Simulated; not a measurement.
## Simulated STM of Ag(100)-p(2x2)-O, top site

What would an STM show on Ag(100)-p(2x2)-O, top site at several biases?

Main program and level: unnamed code; plane-wave DFT, PBE, built-in PAW, in the first sound run; inputs show where later runs differ.

Report form: the programs' logs are mostly left out.

## Step 1: Set-up

The cell holds 17 atoms: 16 Ag and 1 O. Its edges and angles: a = 5.784 Å, b = 5.784 Å, c = 25.287 Å, α = 90.0°, β = 90.0°, γ = 90.0°. Vacuum lies along c.

## Step 2: Relaxation

The structure is relaxed first, because levels and dipoles at a surface follow the positions of the outer atoms.

Contents of input.yaml:

```yaml
crystal:
  lattice:
    - [5.7841334701, 0.0, 0.0]
    - [0.0, 5.7841334701, 0.0]
    - [0.0, 0.0, 25.2867862347]
  atoms:
    - { symbol: Ag, position: [0.25, 0.25, 0.3361439418] }
    - { symbol: Ag, position: [0.25, 0.75, 0.3361439418] }
    - { symbol: Ag, position: [0.75, 0.25, 0.3361439418] }
    - { symbol: Ag, position: [0.75, 0.75, 0.3361439418] }
    - { symbol: Ag, position: [0.0, 0.0, 0.4170162195] }
    - { symbol: Ag, position: [0.0, 0.5, 0.4170162195] }
    - { symbol: Ag, position: [0.5, 0.0, 0.4170162195] }
    - { symbol: Ag, position: [0.5, 0.5, 0.4170162195] }
    - { symbol: Ag, position: [0.25, 0.25, 0.4978884973] }
    - { symbol: Ag, position: [0.25, 0.75, 0.4978884973] }
    - { symbol: Ag, position: [0.75, 0.25, 0.4978884973] }
    - { symbol: Ag, position: [0.75, 0.75, 0.4978884973] }
    - { symbol: Ag, position: [0.0, 0.0, 0.5787607751] }
    - { symbol: Ag, position: [0.0, 0.5, 0.5787607751] }
    - { symbol: Ag, position: [0.5, 0.0, 0.5787607751] }
    - { symbol: Ag, position: [0.5, 0.5, 0.5787607751] }
    - { symbol: O, position: [0.0, 0.0, 0.6638560582] }
kpoints:
  mp_grid: { grid: [5, 5, 1] }
hamiltonian:
  xc: pbe
scf:
  occupations: { method: fermi_dirac, width: 0.1 }
  convergence: { dr2_threshold: 1.0e-08 }
efield:
  axis: 3
  dipole_correction: true
  ramp_position: 0.97
  ramp_width: 0.06
relax:
  f_tol: 0.015
  max_steps: 90
  constraints: [{ sites: [0, 1, 2, 3, 4, 5, 6, 7] }]
output:
  write_potential: true
  write_density: true
  volumetric_format: npy
```

Command:

```sh
$ dft run input.yaml --threads 8 --pin off --max-ram 12288MiB --backend cpu --events-out ev --progress --plain --runs-dir out
```

It took 1.7 min on 8 threads of Arm Neoverse N1, shared host; peak memory 4.3 GiB; 14 min of CPU time.

Step by step:

| step | energy less that of the first step (eV) | largest force component (eV/Å) |
| --- | --- | --- |
| 1 | 0.0000 | 2.0822 |
| 2 | -0.3441 | 0.5823 |
| 3 | -0.3578 | 0.1718 |
| 4 | -0.3592 | 0.0081 |

Forces are held to the 8 operations that the run works with; a distortion that breaks them can't arise in this run.

The atoms that moved most (Å):

| atom | dx | dy | dz | length |
| --- | --- | --- | --- | --- |
| O17 | 0.000 | 0.000 | -0.205 | 0.205 |
| Ag14 | 0.000 | 0.000 | 0.192 | 0.192 |
| Ag15 | 0.000 | 0.000 | 0.192 | 0.192 |
| Ag16 | 0.000 | 0.000 | 0.080 | 0.080 |
| Ag11 | -0.005 | 0.005 | 0.070 | 0.070 |
| Ag10 | 0.005 | -0.005 | 0.070 | 0.070 |
| Ag12 | -0.005 | -0.005 | 0.070 | 0.070 |
| Ag9 | 0.005 | 0.005 | 0.070 | 0.070 |

Numbers from this step:

- energy at zero smearing: -122009.1785 eV
- work function, upper face: 6.427 eV
- work function, lower face: 4.220 eV
- dipole along the normal: -0.4080 e·Å
- step between the vacuum levels: 2.207 eV

The relaxation took 4 steps and lowered the energy by 0.36 eV; the largest force on the free atoms ends at 0.0081 eV/Å.

The work function of the upper face is 6.43 eV.

## Step 3: Band densities for the images

This step: plane-wave DFT, PBE, built-in PAW; Tersoff-Hamann images.

In the Tersoff-Hamann model the current follows the density of the states between the Fermi level and the bias, at the tip's place. That density is a faint tail, so the mesh is dense, empty bands are added and converged tightly, and narrow windows give the spectrum.

Contents of input.yaml:

```yaml
crystal:
  lattice:
    - [5.7841334701, 0.0, 0.0]
    - [0.0, 5.7841334701, 0.0]
    - [0.0, 0.0, 25.2867862347]
  atoms:
    - { symbol: Ag, position: [0.25, 0.25, 0.3361439418] }
    - { symbol: Ag, position: [0.25, 0.75, 0.3361439418] }
    - { symbol: Ag, position: [0.75, 0.25, 0.3361439418] }
    - { symbol: Ag, position: [0.75, 0.75, 0.3361439418] }
    - { symbol: Ag, position: [0.0, 0.0, 0.4170162195] }
    - { symbol: Ag, position: [0.0, 0.5, 0.4170162195] }
    - { symbol: Ag, position: [0.5, 0.0, 0.4170162195] }
    - { symbol: Ag, position: [0.5, 0.5, 0.4170162195] }
    - { symbol: Ag, position: [0.2508837917, 0.2508837917, 0.5006493333] }
    - { symbol: Ag, position: [0.2508837917, 0.7491162083, 0.5006493333] }
    - { symbol: Ag, position: [0.7491162083, 0.2508837917, 0.5006493333] }
    - { symbol: Ag, position: [0.7491162083, 0.7491162083, 0.5006493333] }
    - { symbol: Ag, position: [0.0, 0.0, 0.5791510614] }
    - { symbol: Ag, position: [0.0, 0.5, 0.5863492508] }
    - { symbol: Ag, position: [0.5, 0.0, 0.5863492508] }
    - { symbol: Ag, position: [0.5, 0.5, 0.5819287631] }
    - { symbol: O, position: [0.0, 0.0, 0.6557323617] }
kpoints:
  mp_grid: { grid: [10, 10, 1] }
hamiltonian:
  xc: pbe
scf:
  occupations: { method: fermi_dirac, width: 0.05 }
  convergence: { dr2_threshold: 1.0e-09 }
  n_extra_bands: 33
efield:
  axis: 3
  dipole_correction: true
  ramp_position: 0.97
  ramp_width: 0.06
output:
  band_densities:
    - { e_range: [-0.1, 0] }
    - { e_range: [-0.5, 0] }
    - { e_range: [-1.0, 0] }
    - { e_range: [0, 0.1] }
    - { e_range: [0, 0.5] }
    - { e_range: [0, 1.0] }
    - { e_range: [-2.0, -1.8] }
    - { e_range: [-1.8, -1.6] }
    - { e_range: [-1.6, -1.4] }
    - { e_range: [-1.4, -1.2] }
    - { e_range: [-1.2, -1.0] }
    - { e_range: [-1.0, -0.8] }
    - { e_range: [-0.8, -0.6] }
    - { e_range: [-0.6, -0.4] }
    - { e_range: [-0.4, -0.2] }
    - { e_range: [-0.2, 0.0] }
    - { e_range: [0.0, 0.2] }
    - { e_range: [0.2, 0.4] }
    - { e_range: [0.4, 0.6] }
    - { e_range: [0.6, 0.8] }
    - { e_range: [0.8, 1.0] }
    - { e_range: [1.0, 1.2] }
    - { e_range: [1.2, 1.4] }
    - { e_range: [1.4, 1.6] }
    - { e_range: [1.6, 1.8] }
    - { e_range: [1.8, 2.0] }
  band_residual_tolerance: 0.0001
  dos: { projected: true, e_range: [-5, 4] }
  write_potential: true
  write_density: true
  volumetric_format: npy
```

The job ended after 2.5 min (8 threads; peak memory 7 GiB).

Numbers from this step:

| Item | Value |
| --- | --- |
| energy at zero smearing | -122009.2127 eV |
| work function, upper face | 6.431 eV |
| work function, lower face | 4.205 eV |
| dipole along the normal | -0.4115 e·Å |
| decay constant at -0.1 V | 1.531 Å⁻¹ |
| decay constant at -0.5 V | 1.508 Å⁻¹ |
| decay constant at -1 V | 1.494 Å⁻¹ |
| decay constant at +0.1 V | 1.430 Å⁻¹ |
| decay constant at +0.5 V | 1.363 Å⁻¹ |
| decay constant at +1 V | 1.330 Å⁻¹ |
| step between the vacuum levels | 2.226 eV |

Tip height over the top atom over a1 and a2. Constant current at the density 1.877e-07 e/Å^3, sample bias +0.1 V.

Ten even steps from '0' (2.46 Å) to '9' (3.97 Å):
```
99998876543456788999
99998776543456778999
99988765433345678899
88887765322235677888
88777654321234567778
77766543211123456677
66655432100012345566
55543321000001233455
44432210000000122344
33332110000000112333
44432210000000122344
55543321000001233455
66655432100012345566
77766543211123456677
88777654321234567778
88887765322235677888
99988765433345678899
99998776543456778999
99998876543456788999
99998876543456788999
```
Columns: a1 from 0 to 0.95; rows upwards: a2 from 0 to 0.95.

Tip height over the top atom over a1 and a2. Constant current at the density 1.860e-06 e/Å^3, sample bias +1 V.

Ten even steps from '_' (3.09 Å) to '@' (3.91 Å):
```
@@@@@@%%##**++==::......::==++**##%%@@@@
@@@@@@%%##**++--::......::--++**##%%@@@@
%%%%%%##**++==--::..__..::--==++**##%%%%
%%####****++--::..______..::--++****####
******++++==--....______....--==++++****
++++++==----::..__________..::----==++++
====----::....______________....::----==
::::::::....__________________....::::::
........__________________________......
......______________________________....
........__________________________......
::::::::....__________________....::::::
====----::....______________....::----==
++++++==----::..__________..::----==++++
******++++==--....______....--==++++****
%%####****++--::..______..::--++****####
%%%%%%##**++==--::..__..::--==++**##%%%%
@@@@@@%%##**++--::......::--++**##%%@@@@
@@@@@@%%##**++==::......::==++**##%%@@@@
@@@@@@%%%%**++==::......::==++**%%%%@@@@
```
Columns: a1 from 0 to 0.95; rows upwards: a2 from 0 to 0.95.

Tip height over the top atom over a1 and a2. Constant current at the density 1.032e-06 e/Å^3, sample bias -0.5 V.

Ten even steps from '_' (2.36 Å) to '@' (3.90 Å):
```
@@@@@@@@@@%%####**++++++**####%%@@@@@@@@
@@@@@@@@%%%%##****++==++****##%%%%@@@@@@
@@@@@@@@%%%%##**++======++**##%%%%@@@@@@
@@@@%%%%%%##****++==--==++****##%%%%%%@@
%%%%%%%%####**++==------==++**####%%%%%%
########****++==--::::::--==++****######
####******++==--::......::--==++******##
******++++==--::..______..::--==++++****
++++++====--::..__________..::--====++++
++++====----::..__________..::----====++
++++++====--::..__________..::--====++++
******++++==--::..______..::--==++++****
####******++==--::......::--==++******##
########****++==--::::::--==++****######
%%%%%%%%####**++==------==++**####%%%%%%
@@@@%%%%%%##****++==--==++****##%%%%%%@@
@@@@@@@@%%%%##**++======++**##%%%%@@@@@@
@@@@@@@@%%%%##****++==++****##%%%%@@@@@@
@@@@@@@@@@%%####**++++++**####%%@@@@@@@@
@@@@@@@@@@%%####**++++++**####%%@@@@@@@@
```
Columns: a1 from 0 to 0.95; rows upwards: a2 from 0 to 0.95.

Tip height over the top atom over a1 and a2. Constant current at the density 2.030e-06 e/Å^3, sample bias -1 V.

Ten even steps from '0' (2.64 Å) to '9' (3.87 Å):
```
99998876554556788999
99998876544456788999
99988776544456778899
88887765433345677888
88877654332334567788
77776554322234556777
66665443211123445666
55554332100012334555
55443321000001233445
44443221000001223444
55443321000001233445
55554332100012334555
66665443211123445666
77776554322234556777
88877654332334567788
88887765433345677888
99988776544456778899
99998876544456788999
99998876554556788999
99998876554556788999
```
Columns: a1 from 0 to 0.95; rows upwards: a2 from 0 to 0.95.

Density over a1 and a2. Constant height 3.5 Å over the top atom, sample bias -0.1 V.

Values in units of 1e-7 e/Å³, 12 rows by 16 columns, each cell a mean:
```
0.8 0.9 1.1 1.2 1.1 0.9 0.7 0.6 0.5 0.6 0.8 1.0 1.1 1.2 1.0 0.8
1.1 1.1 1.2 1.1 1.0 0.8 0.6 0.5 0.4 0.5 0.6 0.8 1.1 1.2 1.1 1.1
1.2 1.2 1.1 1.0 0.8 0.6 0.5 0.4 0.3 0.4 0.5 0.7 0.9 1.0 1.1 1.2
1.0 0.9 0.8 0.7 0.6 0.4 0.3 0.2 0.2 0.3 0.3 0.4 0.6 0.8 0.9 0.9
0.7 0.7 0.6 0.5 0.4 0.3 0.2 0.2 0.2 0.2 0.2 0.3 0.4 0.5 0.6 0.7
0.5 0.5 0.5 0.4 0.3 0.2 0.2 0.1 0.1 0.1 0.2 0.2 0.3 0.4 0.5 0.5
0.6 0.6 0.5 0.4 0.3 0.3 0.2 0.2 0.1 0.2 0.2 0.3 0.4 0.5 0.5 0.6
0.9 0.8 0.7 0.6 0.5 0.4 0.3 0.2 0.2 0.2 0.3 0.4 0.5 0.7 0.8 0.8
1.1 1.1 1.0 0.9 0.7 0.5 0.4 0.3 0.3 0.3 0.4 0.6 0.8 0.9 1.0 1.1
1.1 1.2 1.2 1.1 0.9 0.8 0.6 0.4 0.4 0.5 0.6 0.8 1.0 1.1 1.2 1.2
0.9 1.0 1.1 1.2 1.1 0.9 0.7 0.5 0.5 0.6 0.7 0.9 1.1 1.2 1.1 0.9
0.6 0.8 1.0 1.2 1.1 1.0 0.8 0.6 0.5 0.6 0.8 1.0 1.2 1.1 1.0 0.7
```
Columns: a1 from 0 to 0.95; rows upwards: a2 from 0 to 0.95.

The local density of states 4 A over the top atom by energy, zero at the Fermi level; values in e/(Å³ eV):

| energy (eV) | mean over the cell | over O (atom 17) | over Ag (atom 13) |
| --- | --- | --- | --- |
| -1.90 | 3.0e-8 | 1.5e-7 | 1.5e-7 |
| -1.70 | 6.1e-8 | 2.8e-7 | 2.8e-7 |
| -1.50 | 1.0e-7 | 4.3e-7 | 4.3e-7 |
| -1.30 | 1.4e-7 | 5.9e-7 | 5.9e-7 |
| -1.10 | 1.8e-7 | 6.2e-7 | 6.2e-7 |
| -0.90 | 2.7e-7 | 6.0e-7 | 6.0e-7 |
| -0.70 | 5.7e-7 | 1.4e-6 | 1.4e-6 |
| -0.50 | 7.0e-7 | 2.3e-6 | 2.3e-6 |
| -0.30 | 5.9e-7 | 2.0e-6 | 2.0e-6 |
| -0.10 | 1.4e-7 | 3.0e-7 | 3.0e-7 |
| -0.05 | 1.5e-7 | 1.2e-7 | 1.2e-7 |
| 0.05 | 4.5e-7 | 1.7e-6 | 1.7e-6 |
| 0.10 | 5.5e-7 | 2.2e-6 | 2.2e-6 |
| 0.30 | 3.1e-7 | 1.2e-6 | 1.2e-6 |
| 0.50 | 8.6e-7 | 2.0e-6 | 2.0e-6 |
| 0.70 | 1.1e-7 | 1.7e-7 | 1.7e-7 |
| 0.90 | 6.2e-7 | 1.5e-6 | 1.5e-6 |
| 1.10 | 7.9e-7 | 1.6e-6 | 1.6e-6 |
| 1.30 | 7.6e-7 | 1.8e-6 | 1.8e-6 |
| 1.50 | 5.6e-7 | 9.1e-7 | 9.1e-7 |
| 1.70 | 7.6e-7 | 1.3e-6 | 1.3e-6 |
| 1.90 | 1.9e-6 | 2.0e-6 | 2.0e-6 |

States from 0 to 0.1 eV. Planar mean of the window's density against height over the top atom:

| height over the top atom (Å) | planar mean of the window's density (e/Å³) |
| --- | --- |
| 1.50 | 6.2e-5 |
| 1.75 | 3.0e-5 |
| 2.00 | 1.4e-5 |
| 2.25 | 6.9e-6 |
| 2.50 | 3.3e-6 |
| 2.75 | 1.6e-6 |
| 3.00 | 7.9e-7 |
| 3.25 | 3.8e-7 |
| 3.50 | 1.9e-7 |
| 3.75 | 9.2e-8 |
| 4.00 | 4.5e-8 |
| 4.25 | 2.2e-8 |
| 4.50 | 1.1e-8 |
| 4.75 | 5.3e-9 |
| 5.00 | 2.6e-9 |
| 5.25 | 1.3e-9 |
| 5.50 | 6.3e-10 |
| 5.75 | 3.1e-10 |
| 6.00 | 1.6e-10 |
| 6.25 | 7.9e-11 |
| 6.50 | 4.1e-11 |
| 6.75 | 2.2e-11 |
| 7.00 | 1.3e-11 |

Projected DOS per atom over height of the atomic layer and energy from the Fermi level. Layers: Ag4 Ag4 Ag4 Ag4 O from below.

Ten even steps from '0' (0.04 states/eV) to '9' (4.58 states/eV), each cell a mean:
```
00000
00000
00000
00000
00000
00000
00000
00000
00001
00002
00007
00006
00002
00001
00000
00000
22330
98890
95680
84581
88761
55550
```
Columns: height of the atomic layer (Å) from 8.5 to 16.6 (not evenly spaced); rows upwards: energy from the Fermi level (eV) from -4.97 to 3.92.

Band density in the ca plane at fractional y = 0.000, with atoms of Ag and O within 0.2 Å of it.

Ten steps, logarithmic in the rise over the least value, from '0' (0.00 Å⁻³) to '9' (0.18 Å⁻³), each cell a mean:
```
00111113421111111366531699510000000000000000
01111112221111111243421577410000000000000000
11111111111111111111100233210000000000000000
11111111111111111101000011100000000000000000
11111111111111211111110000000000000000000000
01111112221111221112210000000000000000000000
01111113431111121124321000000000000000000000
01111114431111121124421000000000000000000000
01111112321111121123320000000000000000000000
11111112211111211112210000000000000000000000
11111111111111211111100000000000000000000000
11111111111111111101100122100000000000000000
11111111211111111122211355310000000000000000
01111112321111111355531698510000000000000000
00111113431111111267631598410000000000000000
```
Columns run along c (16.0 Å, from fractional 0.30 to 0.94 of the cell), rows up along a (5.8 Å). Atoms in or near the plane, at fractional coordinates: Ag at (0.42, 0.00), Ag at (0.42, 0.50), Ag at (0.58, 0.00), Ag at (0.59, 0.50), O at (0.66, 0.00).

Band density in the ca plane at fractional y = 0.000, with atoms of Ag and O within 0.2 Å of it.

Ten steps, logarithmic in the rise over the least value, from '0' (0.0 Å⁻³) to '9' (1.3 Å⁻³), each cell a mean:
```
00000012320000112456633799631000000000000000
00000001110000111233312576420000000000000000
00000000000000000001101233210000000000000000
00000000000000000000000111100000000000000000
00000000000001100000000000000000000000000000
00000001110111110012210000000000000000000000
00000012221111110013310000000000000000000000
00000012321111110013310000000000000000000000
00000001210111110012210000000000000000000000
00000000100111110001100000000000000000000000
00000000000001100000000000000000000000000000
00000000000000000000000122100000000000000000
00000001100000011122211355310000000000000000
00000011210000112344522688521000000000000000
00000012320000112466743799631000000000000000
```
Columns run along c (16.0 Å, from fractional 0.30 to 0.94 of the cell), rows up along a (5.8 Å). Atoms in or near the plane, at fractional coordinates: Ag at (0.42, 0.00), Ag at (0.42, 0.50), Ag at (0.58, 0.00), Ag at (0.59, 0.50), O at (0.66, 0.00).

Band density in the ca plane at fractional y = 0.000, with atoms of Ag and O within 0.2 Å of it.

Ten steps, logarithmic in the rise over the least value, from '0' (0.0 Å⁻³) to '9' (2.5 Å⁻³), each cell a mean:
```
00000012220000112355633799631000000000000000
00000001110000111233312576420000000000000000
00000000000000011111101333210000000000000000
00000000000000000000000111100000000000000000
00000000000000000000000000000000000000000000
00000001110000000001210000000000000000000000
00000012321000000012210000000000000000000000
00000012321000000013310000000000000000000000
00000001211000000012210000000000000000000000
00000000100000000001100000000000000000000000
00000000000000000000000010000000000000000000
00000000000000011111001222100000000000000000
00000000000000111122212455310000000000000000
00000001210000112344422688520000000000000000
00000012320000112466643799631000000000000000
```
Columns run along c (16.0 Å, from fractional 0.30 to 0.94 of the cell), rows up along a (5.8 Å). Atoms in or near the plane, at fractional coordinates: Ag at (0.42, 0.00), Ag at (0.42, 0.50), Ag at (0.58, 0.00), Ag at (0.59, 0.50), O at (0.66, 0.00).

By hand: a state at energy E under a flat barrier decays with κ = 0.512 √(barrier in eV) Å⁻¹. For the window at +0.1 V the mean barrier is 6.43 − (+0.05) = 6.38 eV, so κ = 1.29 Å⁻¹ for states at the zone centre; the fit gives 1.43 Å⁻¹. It is larger, as for states with momentum along the surface, which decay faster.

Over the biases and setpoints the corrugation runs from 0.82 to 1.5 Å.

## Step 4: The same run with other settings

A run with a changed input: it repeats the earlier run that gave the images with kpoints.mp_grid.grid from [10, 10, 1] to [3, 3, 1]; its output block differs too.

input.yaml, the sections that differ from step 3:

```yaml
kpoints:
  mp_grid: { grid: [3, 3, 1] }
output:
  band_densities: [{ e_range: [-0.5, 0] }, { e_range: [0, 0.5] }]
  write_potential: true
  write_density: true
  volumetric_format: npy
# crystal, hamiltonian, scf, efield: as in step 3
```

The job ended after 20 s (8 threads; peak memory 2.2 GiB).

| quantity | this run | earlier run | difference |
| --- | --- | --- | --- |
| work function, upper face (eV) | 6.312 | 6.431 | -0.12 |
| work function, lower face (eV) | 4.106 | 4.205 | -0.099 |
| dipole along the normal (e·Å) | -0.4079 | -0.4115 | 0.0036 |
| decay constant at -0.5 V (Å⁻¹) | 1.519 | 1.508 | 0.011 |
| corrugation at -0.5 V, setpoint from 3.5 Å (Å) | 1.710 | 1.544 | 0.17 |
| decay constant at +0.5 V (Å⁻¹) | 1.325 | 1.363 | -0.038 |
| corrugation at +0.5 V, setpoint from 3.5 Å (Å) | 0.7778 | 0.9754 | -0.20 |

What moves beyond 0.01 in its unit (for the dipole 0.5 % and 5e-5 e·Å, for corrugations under 0.1 Å a tenth of their size): corrugation at +0.5 V, setpoint from 3.5 Å (-0.198 Å), corrugation at -0.5 V, setpoint from 3.5 Å (+0.166 Å), work function, upper face (-0.119 eV), work function, lower face (-0.0995 eV) and decay constant at +0.5 V (-0.0378 Å⁻¹), among others.

The change shows in the results, which are not taken further.

[end of part 1 of 2]

[Logs are printed without paths, hosts, clocks, repeated set-up lines and the standing remarks that a program may print on its own settings, such as how far it seeks lower states.]

[Hosts, paths, dates, database ids (printed as entryN), source tags and the programs' standing remarks are cut or masked in the printed files.]
